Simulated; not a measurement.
**Be10PtAu (Au on 50 % of the Pt sites, one arrangement): spectral function in the small cell's zone**

Aim: the bands of Be10PtAu (Au on 50 % of the Pt sites, one arrangement) unfolded onto the small cell's zone, to see what the second element does to them. Spin–orbit coupling is left out of the bands unless a step names it.

Method: DFT, PBE, plane-wave PAW, default files, scalar-relativistic, in the first sound run; inputs show where later runs differ.

The structure was built from a prototype and need not be the compound's stable phase.

### 1. The starting structure

It takes space group P-4m2 (No. 115, tetragonal). The conventional cell has a = 4.264 Å, b = 4.264 Å, c = 6.030 Å, α = 90.00°, β = 90.00°, γ = 90.00°. Au has 16 Be at 2.50 to 2.61 Å nearest. Pt has 16 Be at 2.50 to 2.61 Å nearest. Nearest to Be lie 9 Be at 2.12 to 2.50 Å and 2 Pt at 2.50 Å and 1 Au at 2.50 Å. Nearest to Be lie 9 Be at 2.12 to 2.50 Å and 2 Au at 2.50 Å and 1 Pt at 2.50 Å. Nearest to Be lie 12 Be at 2.50 Å and 2 Au at 2.61 Å and 2 Pt at 2.61 Å. It derives from Be5Pt. How the cell was made: substitutional alloy; site: Pt; solute: Au; fraction 0.5; sites picked by the rule 'random', which a small cell need not show; lattice typed at the start. Farther neighbours are not listed.

### 2. Relaxation

Atoms near a foreign or missing neighbour move off the ideal sites, so they are relaxed first.

input.yaml reads:

```yaml
crystal:
  lattice:
    - [6.02980207, 0.0, 0.0]
    - [0.0, 6.02980207, 0.0]
    - [0.0, 0.0, 6.02980207]
  atoms:
    - { symbol: Au, position: [0.0, 0.0, 0.0] }
    - { symbol: Pt, position: [0.5, 0.5, 0.0] }
    - { symbol: Au, position: [0.5, 0.0, 0.5] }
    - { symbol: Pt, position: [0.0, 0.5, 0.5] }
    - { symbol: Be, position: [0.6242626234, 0.3757373767, 0.6242626234] }
    - { symbol: Be, position: [0.1242626234, 0.8757373767, 0.6242626234] }
    - { symbol: Be, position: [0.1242626234, 0.3757373767, 0.1242626234] }
    - { symbol: Be, position: [0.6242626234, 0.8757373767, 0.1242626234] }
    - { symbol: Be, position: [0.6242626234, 0.6242626234, 0.3757373767] }
    - { symbol: Be, position: [0.1242626234, 0.1242626234, 0.3757373767] }
    - { symbol: Be, position: [0.1242626234, 0.6242626234, 0.8757373767] }
    - { symbol: Be, position: [0.6242626234, 0.1242626234, 0.8757373767] }
    - { symbol: Be, position: [0.3757373767, 0.6242626234, 0.6242626234] }
    - { symbol: Be, position: [0.8757373767, 0.1242626234, 0.6242626234] }
    - { symbol: Be, position: [0.8757373767, 0.6242626234, 0.1242626234] }
    - { symbol: Be, position: [0.3757373767, 0.1242626234, 0.1242626234] }
    - { symbol: Be, position: [0.3757373767, 0.3757373767, 0.3757373767] }
    - { symbol: Be, position: [0.8757373767, 0.8757373767, 0.3757373767] }
    - { symbol: Be, position: [0.8757373767, 0.3757373767, 0.8757373767] }
    - { symbol: Be, position: [0.3757373767, 0.8757373767, 0.8757373767] }
    - { symbol: Be, position: [0.75, 0.75, 0.75] }
    - { symbol: Be, position: [0.25, 0.25, 0.75] }
    - { symbol: Be, position: [0.25, 0.75, 0.25] }
    - { symbol: Be, position: [0.75, 0.25, 0.25] }
kpoints:
  mp_grid: { grid: [6, 6, 6] }
scf:
  occupations: { method: fermi_dirac, width: 0.05 }
  n_extra_bands: 25
hamiltonian:
  xc: pbe
  pseudopotentials: { kind: paw }
output:
  forces: true
relax:
  f_tol: 0.04
  max_steps: 40
```

Run with:

```console
$ dft run input.yaml --threads 4 --pin off --max-ram 12288MiB --backend cpu --events-out ev --progress --plain --runs-dir out
```

Numbers of over 12 decimals in the logs are rounded to 6 here.

The program printed:

```text
scf.n_extra_bands = 25 over 57 filled bands (N_el = 114.0): the run solves 82 bands
Engine: dft, x86_64-unknown-linux-gnu
Pseudopotentials: kind: paw
Pseudopotential: Au, paw, valence charge 19, recommended cutoff 420 eV (normal), Au.paw
Pseudopotential: Pt, paw, valence charge 18, recommended cutoff 420 eV (normal), Pt.paw
Pseudopotential: Be, paw, valence charge 2, recommended cutoff 420 eV (normal), Be.paw
Functional definition: PBE
  parameter kappa = 0.804
  parameter beta = 0.066725
  exchange = pbe_x(kappa = kappa, mu = beta*pi^2/3)
  correlation = pbe_c(beta = beta)
Crystal: 24 atoms, lattice volume = 219.235 Å³
Basis set: ecut = 420 eV, 4337 PW (Γ), exchange–correlation on 90×90×90 points (8 copies of the dense FFT grid, shifted against one another)
Bands: 82, of which v1, the nominal top of the filled ones, is band 57 counted from 1 (56 counted from 0)
Symmetry: 16 space group operations
Space group: P-4m2 (ITA 115), of the structure as read, at distance tolerance 6.0e-5 Å
k-points: 40 of 216 (time reversal used)
Non-local potential: Au, projectors of the file, l = 0: 3, l = 1: 2, l = 2: 2, l = 3: 1
Non-local potential: Pt, projectors of the file, l = 0: 3, l = 1: 2, l = 2: 2, l = 3: 1
Non-local potential: Be, projectors of the file, l = 0: 2, l = 1: 2, l = 2: 1
PAW form: soft (Blöchl's): semilocal exchange-correlation on the pseudo side does not see the compensation charge
PAW one-centre angular grid: Au, 590 points (default); XC on 64 Gauss nodes
PAW one-centre angular grid: Pt, 590 points (default); XC on 64 Gauss nodes
PAW one-centre angular grid: Be, 110 points (default); XC on 64 Gauss nodes
Initial density: superposition of atomic densities (neutral atoms: chi_scale 0, normalization atom), corrected by the library's trained network
Initial wavefunctions: pseudopotential atomic-orbital guess
Functional: x = pbe(κ = 0.804, μ = 0.219515), c = pbe(β = 0.066725)
SCF iter   1: F=—  HF=-53206.424956 eV  |F-HF|=—  |Δ(HF+E_count)|=         —  Δρ=2.94e-3  dr2=1.71e-2  ethr=1.77e-3  ⟨swp⟩=8.8  Hψ=17945  notcnv=0  defer=352
preconditioner: auto → Kerker (q_TF=auto, 2.447 Å⁻¹)  [metal: Δε(μ)=0.022 eV  Ē_g=9.831 eV  σ=0.050 eV  W_gap=0.11  n_scr=56 (ndim 8)  ℏωp=22.7 eV  f_vac=0.000  D(μ)=2.94/eV (n_scr^D=18)]
SCF iter   2: F=—  HF=-53206.420742 eV  |F-HF|=—  |Δ(HF+E_count)|=   4.21e-3  Δρ=1.50e-3  dr2=5.47e-3  ethr=1.50e-5  ⟨swp⟩=1.5  Hψ=4013  notcnv=0  defer=517
SCF iter   3: F=—  HF=-53206.419086 eV  |F-HF|=—  |Δ(HF+E_count)|=   1.66e-3  Δρ=2.91e-4  dr2=6.04e-4  ethr=4.80e-6  ⟨swp⟩=2.1  Hψ=3870  notcnv=0  defer=517
SCF iter   4: F=—  HF=-53206.418950 eV  |F-HF|=—  |Δ(HF+E_count)|=   1.36e-4  Δρ=5.82e-5  dr2=2.26e-5  ethr=5.30e-7  ⟨swp⟩=2.0  Hψ=3319  notcnv=0  defer=517
iter 5 did not close the SCF: its close was put off for the readings that it lacked (scf_convergence_deferred on its scf_iter line)
SCF iter   5: F=-53206.418944 eV  HF=-53206.418946 eV  |F-HF|=1.86e-6  |Δ(HF+E_count)|=   4.15e-6  Δρ=1.97e-5  dr2=2.25e-6  ethr=1.99e-8  ⟨swp⟩=2.2  Hψ=3955  notcnv=0  defer=517
SCF iter   6: F=-53206.418945 eV  HF=-53206.418945 eV  |F-HF|=2.03e-7  |Δ(HF+E_count)|=   5.72e-7  Δρ=6.15e-6  dr2=2.24e-7  ethr=1.97e-9  ⟨swp⟩=2.0  Hψ=8194  notcnv=0
SCF 1 converged in 6 iterations: F = -53206.418945 eV  dr2 = 2.24e-7
  greatest PAW one-centre occupation: 1.001 electrons in one spin orbital (limit 2), on the Au atom at site 2 (counted from 0), in its partial waves of l = 0
relax step   1: F+E_penalty+E_count = -53206.41894505 eV  Δ(F+E_penalty+E_count) = +0.000e0 eV  max|allowed force component| = 4.196e-1 eV/Å  Δτ_max = 0.0000 Å  (6 SCF iters, dr2 threshold 4.00e-5 eV, accepted)
Initial density: handed on by an earlier stage of this run
Initial wavefunctions: those handed on with the density
iter 1 solved again at ethr=6.87e-5 eV; its pass at ethr=3.10e-3 eV (dr2=7.83e-2 eV) is discarded
SCF iter   1: F=—  HF=-53206.594723 eV  |F-HF|=—  |Δ(HF+E_count)|=         —  Δρ=3.80e-3  dr2=7.86e-2  ethr=6.87e-5  ⟨swp⟩=1.0  Hψ=11145  notcnv=0  defer=631
preconditioner: auto → Kerker (q_TF=auto, 2.447 Å⁻¹)  [metal: Δε(μ)=0.084 eV  Ē_g=9.842 eV  σ=0.050 eV  W_gap=0.35  n_scr=56 (ndim 8)  ℏωp=22.7 eV  f_vac=0.000  D(μ)=2.93/eV (n_scr^D=18)]
SCF iter   2: F=—  HF=-53206.581651 eV  |F-HF|=—  |Δ(HF+E_count)|=   1.31e-2  Δρ=2.21e-3  dr2=3.92e-2  ethr=6.87e-5  ⟨swp⟩=1.0  Hψ=2631  notcnv=0  defer=631
SCF iter   3: F=—  HF=-53206.572105 eV  |F-HF|=—  |Δ(HF+E_count)|=   9.55e-3  Δρ=9.82e-4  dr2=4.42e-3  ethr=3.44e-5  ⟨swp⟩=2.0  Hψ=3151  notcnv=0  defer=631
SCF iter   4: F=—  HF=-53206.570448 eV  |F-HF|=—  |Δ(HF+E_count)|=   1.66e-3  Δρ=2.35e-4  dr2=2.31e-4  ethr=3.88e-6  ⟨swp⟩=2.0  Hψ=4106  notcnv=0  defer=631
SCF iter   5: F=—  HF=-53206.570396 eV  |F-HF|=—  |Δ(HF+E_count)|=   5.13e-5  Δρ=9.73e-5  dr2=2.92e-5  ethr=2.02e-7  ⟨swp⟩=2.2  Hψ=4363  notcnv=0  defer=631
SCF iter   6: F=-53206.570389 eV  HF=-53206.570390 eV  |F-HF|=9.02e-7  |Δ(HF+E_count)|=   6.57e-6  Δρ=2.43e-5  dr2=1.44e-6  ethr=9.65e-9  ⟨swp⟩=4.0  Hψ=8671  notcnv=0
SCF 2 converged in 6 iterations: F = -53206.570389 eV  dr2 = 1.44e-6
relax step   2: F+E_penalty+E_count = -53206.57038869 eV  Δ(F+E_penalty+E_count) = -1.514e-1 eV  max|allowed force component| = 8.362e-2 eV/Å  Δτ_max = 0.0624 Å  (6 SCF iters, dr2 threshold 1.10e-5 eV, accepted)
SCF iter   1: F=—  HF=-53206.577895 eV  |F-HF|=—  |Δ(HF+E_count)|=         —  Δρ=9.41e-4  dr2=4.38e-3  ethr=2.88e-5  ⟨swp⟩=3.4  Hψ=6603  notcnv=0  defer=647
preconditioner: auto → Kerker (q_TF=auto, 2.447 Å⁻¹)  [metal: Δε(μ)=0.095 eV  Ē_g=9.830 eV  σ=0.050 eV  W_gap=0.39  n_scr=56 (ndim 8)  ℏωp=22.7 eV  f_vac=0.000  D(μ)=2.93/eV (n_scr^D=18)]
SCF iter   2: F=—  HF=-53206.577024 eV  |F-HF|=—  |Δ(HF+E_count)|=   8.71e-4  Δρ=5.71e-4  dr2=1.97e-3  ethr=3.84e-6  ⟨swp⟩=1.0  Hψ=3800  notcnv=0  defer=647
SCF iter   3: F=—  HF=-53206.576401 eV  |F-HF|=—  |Δ(HF+E_count)|=   6.23e-4  Δρ=1.95e-4  dr2=1.23e-4  ethr=1.73e-6  ⟨swp⟩=2.0  Hψ=3585  notcnv=0  defer=647
SCF iter   4: F=—  HF=-53206.576371 eV  |F-HF|=—  |Δ(HF+E_count)|=   2.97e-5  Δρ=4.71e-5  dr2=1.60e-5  ethr=1.08e-7  ⟨swp⟩=2.0  Hψ=4034  notcnv=0  defer=647
SCF iter   5: F=—  HF=-53206.575979 eV  |F-HF|=—  |Δ(HF+E_count)|=   3.92e-4  Δρ=1.98e-5  dr2=1.68e-6  ethr=1.40e-8  ⟨swp⟩=2.1  Hψ=3660  notcnv=0  defer=647
SCF iter   6: F=-53206.575979 eV  HF=-53206.575979 eV  |F-HF|=6.20e-8  |Δ(HF+E_count)|=   4.10e-7  Δρ=4.98e-6  dr2=8.16e-8  ethr=8.77e-11  ⟨swp⟩=3.0  Hψ=11152  notcnv=0
SCF 3 converged in 6 iterations: F = -53206.575979 eV  dr2 = 8.16e-8
relax step   3: F+E_penalty+E_count = -53206.57597861 eV  Δ(F+E_penalty+E_count) = -5.590e-3 eV  max|allowed force component| = 1.501e-2 eV/Å  Δτ_max = 0.0134 Å  (6 SCF iters, accepted)
SCF converged after 6 iterations
Free energy (F): -53206.575979 eV
Harris-Foulkes:  -53206.575979 eV  (|F-HF|=6.20e-8)
Internal energy: -53206.550734 eV  (E = F + TS)
E sigma→0 (E₀):  -53206.563356 eV
Entropy (-TS):   -0.025245 eV (-1.052 meV/atom)
Fermi energy:    12.929817 eV
--- Per-component energies (eV) ---
  E_band       = -1174.032149
  E_kinetic    = 2899.009485
  E_local      = -10564.390795  (includes V_loc(G=0)·N_el)
  E_nonlocal   = 619.161086
  E_hartree    = 4385.822351
  E_xc         = -1382.891314
  E_vxc        = -1583.037101  (∫ρ·V_xc dr)
  E_paw        = -39504.181704  (= ΣΔE_a)
  E_vpaw       = -1316.411244  (= ΣTr[D̂ρ^β])
  E_aug_tail   = 0.003156  (compensation charges beyond the density's cutoff)
  E_ewald      = -9659.082999
  E_smearing   = -0.025245  (= −TS)
  E_closure    = -0.000000  (closes the sum)
  Σ components = -53206.575979   (vs F -53206.575979, Δ=0.00e0)
--- Forces (eV/Å), atoms counted from 1 ---
  atom   1  Au    -0.00000000     0.00000000    -0.00000000
  atom   2  Pt    -0.00000000     0.00000000    -0.00000000
  atom   3  Au    -0.00000000     0.00000000    -0.00000000
  atom   4  Pt    -0.00000000     0.00000000    -0.00000000
  atom   5  Be     0.00579247    -0.01501046     0.00579247
  atom   6  Be     0.00708593    -0.00616989     0.00708593
  atom   7  Be     0.00579247    -0.01501046     0.00579247
  atom   8  Be     0.00708593    -0.00616989     0.00708593
  atom   9  Be     0.00579247     0.01501046    -0.00579247
  atom  10  Be     0.00708593     0.00616989    -0.00708593
  atom  11  Be     0.00579247     0.01501046    -0.00579247
  atom  12  Be     0.00708593     0.00616989    -0.00708593
  atom  13  Be    -0.00579247     0.01501046     0.00579247
  atom  14  Be    -0.00708593     0.00616989     0.00708593
  atom  15  Be    -0.00579247     0.01501046     0.00579247
  atom  16  Be    -0.00708593     0.00616989     0.00708593
  atom  17  Be    -0.00579247    -0.01501046    -0.00579247
  atom  18  Be    -0.00708593    -0.00616989    -0.00708593
  atom  19  Be    -0.00579247    -0.01501046    -0.00579247
  atom  20  Be    -0.00708593    -0.00616989    -0.00708593
  atom  21  Be    -0.00000000    -0.00027574    -0.00000000
  atom  22  Be    -0.00000000     0.00027574     0.00000000
  atom  23  Be    -0.00000000    -0.00027574    -0.00000000
  atom  24  Be    -0.00000000     0.00027574    -0.00000000
  max |Σ_I F_I| component: 1.41e-16 eV/Å
--- Relaxed structure (3 steps of the walk, 3 accepted, 0 SCFs on fresh bases) ---
  F+E_penalty+E_count = -53206.57597861 eV   max|allowed force component| = 1.501e-2 eV/Å
  atoms:
    - { symbol: Au, position: [0, 0, 0] }
    - { symbol: Pt, position: [0.500000, 0.500000, 0] }
    - { symbol: Au, position: [0.500000, 0, 0.500000] }
    - { symbol: Pt, position: [0, 0.500000, 0.500000] }
    - { symbol: Be, position: [0.626688, 0.378705, 0.626688] }
    - { symbol: Be, position: [0.123364, 0.870968, 0.623364] }
    - { symbol: Be, position: [0.126688, 0.378705, 0.126688] }
    - { symbol: Be, position: [0.623364, 0.870968, 0.123364] }
    - { symbol: Be, position: [0.626688, 0.621295, 0.373312] }
    - { symbol: Be, position: [0.123364, 0.129032, 0.376636] }
    - { symbol: Be, position: [0.126688, 0.621295, 0.873312] }
    - { symbol: Be, position: [0.623364, 0.129032, 0.876636] }
    - { symbol: Be, position: [0.373312, 0.621295, 0.626688] }
    - { symbol: Be, position: [0.876636, 0.129032, 0.623364] }
    - { symbol: Be, position: [0.873312, 0.621295, 0.126688] }
    - { symbol: Be, position: [0.376636, 0.129032, 0.123364] }
    - { symbol: Be, position: [0.373312, 0.378705, 0.373312] }
    - { symbol: Be, position: [0.876636, 0.870968, 0.376636] }
    - { symbol: Be, position: [0.873312, 0.378705, 0.873312] }
    - { symbol: Be, position: [0.376636, 0.870968, 0.876636] }
    - { symbol: Be, position: [0.75, 0.737430, 0.75] }
    - { symbol: Be, position: [0.250000, 0.262570, 0.75] }
    - { symbol: Be, position: [0.250000, 0.737430, 0.250000] }
    - { symbol: Be, position: [0.75, 0.262570, 0.250000] }
```

Elapsed: 23 s, on 4 threads of Intel Xeon Platinum 8488C (Sapphire Rapids), shared host; peak memory 1.1 GiB; 85 s of CPU time.

Relaxation path:

| step | energy less that of the first step (eV) | largest force component (eV/Å) |
| --- | --- | --- |
| 1 | 0.0000 | 0.4196 |
| 2 | -0.1514 | 0.0836 |
| 3 | -0.1570 | 0.0150 |

The run keeps the 16 symmetry operations that it works with, so distortions that break them were not tested.

The atoms that moved most (Å):

| atom | dx | dy | dz | length |
| --- | --- | --- | --- | --- |
| Be21 | 0.000 | -0.076 | 0.000 | 0.076 |
| Be23 | 0.000 | -0.076 | 0.000 | 0.076 |
| Be22 | 0.000 | 0.076 | 0.000 | 0.076 |
| Be24 | 0.000 | 0.076 | 0.000 | 0.076 |
| Be8 | -0.005 | -0.029 | -0.005 | 0.030 |
| Be6 | -0.005 | -0.029 | -0.005 | 0.030 |
| Be18 | 0.005 | -0.029 | 0.005 | 0.030 |
| Be20 | 0.005 | -0.029 | 0.005 | 0.030 |

This step gave:

* free energy: -53206.5760 eV
* energy at zero smearing: -53206.5634 eV
* smearing term TS: 0.02524 eV
* Fermi energy: 12.93 eV
* symmetry operations: 16

The relaxation ends 6.5 meV an atom lower, with a largest force component of 0.015 eV/Å.

[end of part 1 of 3]

[Logs are printed without paths, hosts, clocks, repeated set-up lines and the standing remarks that a program may print on its own settings, such as how far it seeks lower states.]

[Hosts, paths, dates, database ids (printed as entryN), source tags and the programs' standing remarks are cut or masked in the printed files.]

[Maps of the electrostatic potential energy from the program leave out the sawtooth potential of an applied field or a dipole correction, so their vacuum need not be flat; work functions include it.]
